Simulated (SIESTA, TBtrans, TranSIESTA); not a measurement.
# Green-function transport: C6 chain between two Fe chains, part 2 of 5

Which level of theory is enough for the transmission of C6 chain between two Fe chains? The current runs along the third cell vector; the first and last atoms are layers of the leads.

SIESTA 5.4.2, TranSIESTA 5.4.2 and TBtrans 5.4.2; PBE, numerical atomic orbitals (DZP), PseudoDojo norm-conserving files converted to PSML; other levels are named step by step (the session's first sound run).

So far. Step 2 (Bulk run of the lead): SIESTA lists orbital radii in bohr. The longest on the lead's atoms, 6.58 bohr, is 3.48 Å, so two such orbitals overlap up to 6.96 Å; the nearest atoms of layers two apart are 11.30 Å apart. The projectors of the pseudopotentials let the Hamiltonian reach a little farther than the overlap.

### 3. The junction at zero bias, case PBE, DZP

This step: PBE, numerical atomic orbitals (DZP), PseudoDojo norm-conserving files converted to PSML; open system by non-equilibrium Green functions (TranSIESTA 5.4.2).

Now the junction itself. A periodic cycle gives a start, then the density is found from Green functions with open boundaries, summed on a complex contour that starts below the deepest valence shell.

DEV.fdf reads:

```
SystemLabel DEV
NumberOfAtoms 18
NumberOfSpecies 2
%block ChemicalSpeciesLabel
  1 26 Fe
  2 6 C
%endblock ChemicalSpeciesLabel
LatticeConstant 1.0 Ang
%block LatticeVectors
  9.000000 0.000000 0.000000
  0.000000 9.000000 0.000000
  0.000000 0.000000 34.640400
%endblock LatticeVectors
AtomicCoordinatesFormat Ang
%block AtomicCoordinatesAndAtomicSpecies
  4.500000 4.500000 1.130000 1
  4.500000 4.500000 3.390000 1
  4.500000 4.500000 5.650000 1
  4.500000 4.500000 7.910000 1
  4.500000 4.500000 10.170000 1
  4.500000 4.500000 12.430000 1
  4.500000 4.500000 14.135200 2
  4.500000 4.500000 15.365200 2
  4.500000 4.500000 16.705200 2
  4.500000 4.500000 17.935200 2
  4.500000 4.500000 19.275200 2
  4.500000 4.500000 20.505200 2
  4.500000 4.500000 22.210400 1
  4.500000 4.500000 24.470400 1
  4.500000 4.500000 26.730400 1
  4.500000 4.500000 28.990400 1
  4.500000 4.500000 31.250400 1
  4.500000 4.500000 33.510400 1
%endblock AtomicCoordinatesAndAtomicSpecies
%block DM.InitSpin
  1 3.00
  2 3.00
  3 3.00
  4 3.00
  5 3.00
  6 3.00
  13 3.00
  14 3.00
  15 3.00
  16 3.00
  17 3.00
  18 3.00
%endblock DM.InitSpin
XC.Functional GGA
XC.Authors PBE
PAO.BasisSize DZP
PAO.EnergyShift 0.01 Ry
PAO.SplitNorm 0.15
Mesh.Cutoff 300 Ry
ElectronicTemperature 300 K
Spin polarized
MaxSCFIterations 200
SCF.MustConverge true
SCF.DM.Tolerance 0.002
SCF.H.Tolerance 0.03 eV
TS.SCF.DM.Tolerance 0.0001
TS.SCF.H.Tolerance 2.205e-04 Ry
SCF.Mixer.Method Pulay
SCF.Mixer.Weight 0.05
SCF.Mixer.History 10
WriteMullikenPop 1
%block kgrid.MonkhorstPack
  1 0 0 0.0
  0 1 0 0.0
  0 0 5 0.0
%endblock kgrid.MonkhorstPack
%block TS.Elecs
  Left
  Right
%endblock TS.Elecs
%block TS.Elec.Left
  HS ELEC.TSHS
  chemical-potential Left
  semi-inf-direction -A3
  electrode-position 1
  bulk true
  Eta 0.0001 eV
  Out-of-core true
  tbt.Out-of-core false
%endblock TS.Elec.Left
%block TS.Elec.Right
  HS ELEC.TSHS
  chemical-potential Right
  semi-inf-direction +A3
  electrode-position end -1
  bulk true
  Eta 0.0001 eV
  Out-of-core true
  tbt.Out-of-core false
%endblock TS.Elec.Right
%block TS.ChemPots
  Left
  Right
%endblock TS.ChemPots
%block TS.ChemPot.Left
  mu V/2
  contour.eq
    begin
      C-Left
      T-Left
    end
%endblock TS.ChemPot.Left
%block TS.Contour.C-Left
  part circle
  from -110.0 eV + V/2 to -10 kT + V/2
  points 40
  method g-legendre
%endblock TS.Contour.C-Left
%block TS.Contour.T-Left
  part tail
  from prev to inf
  points 10
  method g-fermi
%endblock TS.Contour.T-Left
%block TS.ChemPot.Right
  mu -V/2
  contour.eq
    begin
      C-Right
      T-Right
    end
%endblock TS.ChemPot.Right
%block TS.Contour.C-Right
  part circle
  from -110.0 eV - V/2 to -10 kT - V/2
  points 40
  method g-legendre
%endblock TS.Contour.C-Right
%block TS.Contour.T-Right
  part tail
  from prev to inf
  points 10
  method g-fermi
%endblock TS.Contour.T-Right
TS.Elecs.Neglect.Principal true
TS.Contours.Eq.Pole 2.5 eV
%block TS.Contours.nEq
  neq
%endblock TS.Contours.nEq
%block TS.Contour.nEq.neq
  part line
  from -|V|/2 - 5 kT to |V|/2 + 5 kT
  delta 0.02 eV
  method mid-rule
%endblock TS.Contour.nEq.neq
SaveElectrostaticPotential true
DM.UseSaveDM true
SolutionMethod transiesta
TS.Voltage 0 eV
TS.SCF.dQ.Converge false
TS.Contours.nEq.Eta 0.005 eV
```

Command:

```console
$ OMP_NUM_THREADS=1 mpirun -n 4 siesta DEV.fdf > dzp.scf0.out
```

Log:

```text
[set-up: chosen lines alone; mixer, timer, moment and ruler lines and repeats of a warning are left out throughout]
                           *  WELCOME TO SIESTA  *
reinit: Reading from file DEV.fdf
reinit: System Label: DEV
Semicore shell(s) with  8 electrons included in the valence for Fe
# WARNING: This information might be incomplete!
siesta: System type = chain
initatomlists: Number of atoms, orbitals, and projectors:     18   306   264
redata: Spin configuration                          = collinear
redata: Mesh Cutoff                                 =   300.0000 Ry
redata: Max. number of SCF Iter                     =      200
Total number of electrons:   216.000000
siesta: k-grid: Number of k-points = 3
ts: Voltage                                         =    0.0000 Volts
ts: Electronic temperature                          =  300.000000 K
ts: Solution method                                 =    BTD
ts:           >> Electrodes <<
ts: >> Left
ts:   Semi-infinite direction for electrode         = negative wrt. E3
ts:   Chemical shift                                =    0.000000 eV
ts:   Electronic temperature                        =  300.000000 K
ts:   Bulk H, S in electrode region                 =    T
ts: >> Right
ts:   Semi-infinite direction for electrode         = positive wrt. E3
ts:   Chemical shift                                =    0.000000 eV
ts:   Electronic temperature                        =  300.000000 K
ts:   Bulk H, S in electrode region                 =    T
ts:            >> Residual contour <<
ts:    Number of poles                              =   16
ts:          >> Equilibrium contour <<
 Left principal cell is perfect!
 Right principal cell is perfect!
Attempting to read DM, EDM from TSDE file... Failed...
Attempting to read DM from file... Failed...
transiesta: Initialization run using siesta
InitMesh: MESH = 96 x 96 x 384 = 3538944
InitMesh: Mesh cutoff (required, used) =   300.000   314.456 Ry
[...]
iscf     Eharris(eV)        E_KS(eV)     FreeEng(eV)     dDmax    Ef(eV) dHmax(eV)
   scf:    1   -41275.535181   -41646.875608   -41646.918133  0.964608 -2.147628 74.215132
   scf:    2   -41602.077634   -41742.622396   -41742.652863  0.677557 -1.709770 56.363127
   scf:    3   -41810.390768   -41816.772635   -41816.802515  0.427946 -2.288686 16.327066
   scf:    4   -41841.333909   -41832.593304   -41832.620481  0.134365 -2.466596  7.468193
   scf:    5   -41838.224170   -41835.927084   -41835.951321  0.052602 -2.608283  4.445913
   scf:    6   -41835.244355   -41837.008352   -41837.047985  0.078617 -2.961085  6.659607
   scf:    7   -41837.955101   -41838.193228   -41838.221888  0.053399 -3.000236  1.721061
   scf:    8   -41838.005896   -41838.239032   -41838.275704  0.030290 -3.033080  1.736543
   scf:    9   -41838.355472   -41838.416082   -41838.446986  0.027082 -3.023972  1.590044
   scf:   10   -41838.411219   -41838.449045   -41838.491797  0.031468 -3.037350  2.062809
   scf:   11   -41838.533907   -41838.494870   -41838.536593  0.007053 -3.021225  1.592668
   scf:   12   -41838.457191   -41838.550944   -41838.596660  0.023965 -2.986181  0.533574
   scf:   13   -41838.589626   -41838.575457   -41838.621842  0.009271 -2.972139  0.308003
   scf:   14   -41838.581452   -41838.579702   -41838.626463  0.003853 -2.971333  0.086097
   scf:   15   -41838.583253   -41838.581735   -41838.629181  0.005638 -2.969963  0.075614
   scf:   16   -41838.582499   -41838.582152   -41838.631624  0.008681 -2.982167  0.041794
   scf:   17   -41838.582273   -41838.582222   -41838.631743  0.000653 -2.981834  0.022433
SCF Convergence by DM+H criterion
max |DM_out - DM_in|         :     0.0006530766
max |H_out - H_in|      (eV) :     0.0224326788
SCF cycle converged after 17 iterations
[...]
*  WELCOME TO TRANSIESTA  *
[...]
transiesta: Charge distribution, target =    216.00000
Total charge                  [Q]  :    128.65491     87.34509    216.00000
Device                        [D]  :     50.79519     36.70641
Left                          [E1] :    38.58199     24.77369
Left                 / device [C1] :     0.23035      0.34631
Right                         [E2] :    38.58201     24.77395
Right                / device [C2] :     0.23035      0.34630
Other                         [O]  :      0.23502      0.39842
Excess charge                [dQ]  : -2.84217E-13
ts-q:         D        E1        C1        E2        C2         dQ    Qup-Qdn
ts-q:    87.445    63.356     0.572    63.356     0.570 -0.684E-01  0.413E+02
[...]
iscf     Eharris(eV)        E_KS(eV)     FreeEng(eV)     dDmax    Ef(eV) dHmax(eV)
ts-scf:    1   -52930.597251   -52929.835858   -52929.835858  0.033465 -2.981834  0.731702
ts-q:    87.541    63.356     0.575    63.356     0.576  0.371E-01  0.412E+02
ts-scf:    2   -52930.696658   -52930.300949   -52930.300949  0.012910 -2.981834  0.340273
ts-q:    87.510    63.356     0.573    63.356     0.572 -0.212E-03  0.412E+02
ts-scf:    3   -52929.831935   -52930.060489   -52930.060489  0.004084 -2.981834  0.120099
ts-q:    87.509    63.356     0.570    63.356     0.570 -0.458E-02  0.412E+02
ts-scf:    4   -52929.759813   -52929.909400   -52929.909400  0.001065 -2.981834  0.083002
ts-q:    87.510    63.356     0.569    63.356     0.568 -0.792E-02  0.412E+02
ts-scf:    5   -52929.626593   -52929.767438   -52929.767438  0.001082 -2.981834  0.040035
ts-q:    87.509    63.356     0.568    63.356     0.568 -0.931E-02  0.412E+02
ts-scf:    6   -52929.654155   -52929.710545   -52929.710545  0.000642 -2.981834  0.032521
ts-q:    87.506    63.356     0.571    63.356     0.571 -0.615E-02  0.412E+02
ts-scf:    7   -52929.603557   -52929.657687   -52929.657687  0.004257 -2.981834  0.013282
ts-q:    87.506    63.356     0.571    63.356     0.571 -0.673E-02  0.412E+02
ts-scf:    8   -52929.636155   -52929.646813   -52929.646813  0.000467 -2.981834  0.014688
ts-q:    87.505    63.356     0.572    63.356     0.572 -0.641E-02  0.412E+02
ts-scf:    9   -52929.650765   -52929.648848   -52929.648848  0.000724 -2.981834  0.008007
ts-q:    87.504    63.356     0.572    63.356     0.572 -0.704E-02  0.412E+02
ts-scf:   10   -52929.649053   -52929.648828   -52929.648828  0.001373 -2.981834  0.005293
ts-q:    87.505    63.356     0.572    63.356     0.572 -0.585E-02  0.412E+02
ts-scf:   11   -52929.689993   -52929.669637   -52929.669637  0.000913 -2.981834  0.009200
ts-q:    87.504    63.356     0.572    63.356     0.572 -0.671E-02  0.412E+02
ts-scf:   12   -52929.647736   -52929.658523   -52929.658523  0.000386 -2.981834  0.002360
ts-q:    87.504    63.356     0.572    63.356     0.572 -0.686E-02  0.412E+02
ts-scf:   13   -52929.655205   -52929.656836   -52929.656836  0.000143 -2.981834  0.001350
ts-q:    87.504    63.356     0.572    63.356     0.572 -0.692E-02  0.412E+02
ts-scf:   14   -52929.657826   -52929.657320   -52929.657320  0.000589 -2.981834  0.001066
ts-q:    87.504    63.356     0.572    63.356     0.572 -0.691E-02  0.412E+02
ts-scf:   15   -52929.657266   -52929.657294   -52929.657294  0.000034 -2.981834  0.000960
SCF Convergence by DM+H criterion
max |DM_out - DM_in|         :     0.0000339860
max |H_out - H_in|      (eV) :     0.0009598098
     Q(TS) - Q(dev)          :    -0.0069112376
SCF cycle converged after 15 iterations
[...]
siesta: E_KS(eV) =           -41839.1615
[...]
Max    4.182294    constrained
[...]
Max    4.182294    constrained
[...]
transiesta: Charge distribution, target =    216.00000
Total charge                  [Q]  :    128.60686     87.38623    215.99309
Device                        [D]  :     50.74665     36.75745
Left                          [E1] :    38.58199     24.77369
Left                 / device [C1] :     0.23063      0.34139
Right                         [E2] :    38.58201     24.77395
Right                / device [C2] :     0.23055      0.34133
Other                         [O]  :      0.23502      0.39842
Excess charge                [dQ]  : -6.91124E-03
[...]
siesta: Final energy (eV):
siesta:  Band Struct. =   -7009.136209
siesta:       Kinetic =   19621.125578
siesta:       Hartree =   36496.605207
siesta:         Edftu =       0.000000
siesta:       Eso     =       0.000000
siesta:    Ext. field =       0.000000
siesta:         Exch. =   -5821.172013
siesta:         Corr. =    -324.306702
siesta:     Bulk bias =       0.000000
siesta:   Exch.-corr. =   -6145.478716
siesta:  Ion-electron =  -93431.055401
siesta:       Ion-ion =    1619.641810
siesta:       Ekinion =       0.000000
siesta: D3 dispersion =       0.000000
siesta:         Total =  -41839.161522
ts:         E-dN  =       0.000000
ts:     Band Stru =   -2514.320008
ts:       Kinetic =    6974.584550
ts:      Ion-elec =  -91875.010146
ts:         Total =  -52929.657294
siesta:         Fermi =      -2.981834
siesta: Atomic forces (eV/Ang):
siesta:      1    0.000000   -0.000000   -0.312588
siesta:      2   -0.000000   -0.000000    0.287382
siesta:      3    0.000000   -0.000000   -0.193852
siesta:      4   -0.000000   -0.000000    0.378880
siesta:      5    0.000000    0.000000   -0.583514
siesta:      6   -0.000000   -0.000000   -3.528922
siesta:      7   -0.000000   -0.000000   -1.765783
siesta:      8    0.000000    0.000000    4.182275
siesta:      9   -0.000000    0.000000   -3.189410
siesta:     10    0.000000    0.000000    3.189378
siesta:     11   -0.000000    0.000000   -4.182294
siesta:     12   -0.000000   -0.000000    1.765812
siesta:     13    0.000000   -0.000000    3.528941
siesta:     14   -0.000000    0.000000    0.582740
siesta:     15    0.000000   -0.000000   -0.378900
siesta:     16    0.000000    0.000000    0.193945
siesta:     17    0.000000    0.000000   -0.287089
siesta:     18   -0.000000   -0.000000    0.312998
siesta: ----------------------------------------
siesta:    Tot    0.000000   -0.000000   -0.000000
[...]
WARNING: BASIS_ENTHALPY and BASIS_HARRIS_ENTHALPY files are deprecated. They will be removed in future releases.
[...]
Mulliken Atomic Populations:
Atom #   charge [q] valence [e]      Sz [e]  Species
     1     0.003569   15.996431    3.405978  Fe
     2     0.002132   15.997868    3.415890  Fe
     3     0.009377   15.990623    3.423615  Fe
     4     0.026516   15.973484    3.425739  Fe
     5     0.060572   15.939428    3.447893  Fe
     6     0.189926   15.810074    3.387530  Fe
     7    -0.250606    4.250606   -0.016570  C
     8    -0.008427    4.008427    0.083763  C
     9    -0.029534    4.029534    0.036610  C
    10    -0.029534    4.029534    0.036608  C
    11    -0.008426    4.008426    0.083766  C
    12    -0.250604    4.250604   -0.016573  C
    13     0.189924   15.810076    3.387532  Fe
    14     0.060657   15.939343    3.447880  Fe
    15     0.026498   15.973502    3.425658  Fe
    16     0.009255   15.990745    3.423509  Fe
    17     0.002108   15.997892    3.415876  Fe
    18     0.003507   15.996493    3.405924  Fe
-------------------------------------------
 Total     0.006911               41.220629
[...]
dhscf: Vacuum level (max, mean) =    1.533483    0.446384 eV
[...]
Job completed
Job completed
```

It took 42 s on 4 MPI ranks of Arm Neoverse V1, shared host; peak memory 1.3 GiB.

This step gave:

```
orbitals                         : 306
excess charge of the open region : -0.00691 e
```

Mulliken moment by atom:

```csv
atom,Mulliken moment (μB)
Fe1,3.41
Fe2,3.42
Fe3,3.42
Fe4,3.43
Fe5,3.45
Fe6,3.39
C7,-0.02
C8,0.08
C9,0.04
C10,0.04
C11,0.08
C12,-0.02
Fe13,3.39
Fe14,3.45
Fe15,3.43
Fe16,3.42
Fe17,3.42
Fe18,3.41
```

The open region is not held to a fixed charge; it ends 0.0069 electron under neutrality, which is small. The largest force on an atom between the electrode layers and over 3 Å from them is 4.2 eV/Å, so this geometry lies far from its minimum at this level.

[end of part 2 of 5]

[Logs are printed without paths, hosts, clocks, repeated set-up lines and the standing remarks that a program may print on its own settings, such as how far it seeks lower states.]

[Hosts, paths, dates, database ids (printed as entryN), source tags and the programs' standing remarks are cut or masked in the printed files.]

[The hand estimate by Mott's formula is printed only where it lies within 25 % of the full integral.]
